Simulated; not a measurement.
Entries from a set of simulations; values are calculated unless marked as measured.

### Localised basis functions on Σ7 (111) twist boundary in a Al-Pt solid solution (84 atoms)

The cell holds 84 atoms: 73 Al and 11 Pt. Cell: a = 7.545 Å, b = 7.545 Å, c = 28.340 Å, α = 90.0°, β = 90.0°, γ = 120.0°. It derives from Al and Pt. fcc Al (a = 4.0328 A); two grains turned against each other by 38.21 deg about [111]; 1 x 1 coincidence cells, 2 lattice periods a grain, two boundaries a cell, upper grain shifted by [0.672, 0.278] of the boundary cell and opened by 0.2 A, one atom of each pair nearer than 1.854 A removed; 11 of 84 Al sites given to Pt at random (lattice constant by Vegard's rule between Al and Pt); not relaxed, displaced by a Gaussian of 0.02 A. Regions: lower grain, 42 atoms (35 Al and 7 Pt); upper grain, 42 atoms (38 Al and 4 Pt). The structure's axis is c.

| Property | Result |
| --- | --- |
| method | Kohn-Sham DFT, PBE, PAW (set soft_2), plane waves (and 2 further levels or steps) |
| program | unnamed code |
| settings of one run | cutoff 420 eV, 3×3×1 k-mesh, Fermi-Dirac occupations, smearing width 0.1 eV |
| cost | 6 runs, 18 min in all on 4 threads of Arm Neoverse V1, shared host (the runs of this entry) |
| notes | The program’s warnings: slots ram shed. 66 levels are partly filled, by over 2 % (on the run’s k-points), as in a metal. The geometry was built by rule, was displaced at random and isn’t relaxed at this level: its force components are 0.34 eV/Å r.m.s. The host structure and its lattice constant were typed by rule, without a check against the phase diagram. The electron count is odd and the run has no spin polarisation. No spin–orbit coupling is included, so levels derived from the heavy atoms are approximate. |
| free energy per atom | -2107.2222 eV/atom |
| density | 4.892 g/cm³ |
| pressure | -3.7 GPa |
| r.m.s. force component | 0.3372 eV/Å |
| wall time of the 6 DFT runs | 18 min |

Against plane waves at 420 eV, the forces differ by 0.43 meV/Å (0.13 %) with support functions medium. Differences between support functions and plane waves include what basis error the plane-wave run still has.

[Hosts, paths, dates, database ids (printed as entryN), source tags and the programs' standing remarks are cut or masked in the printed files.]
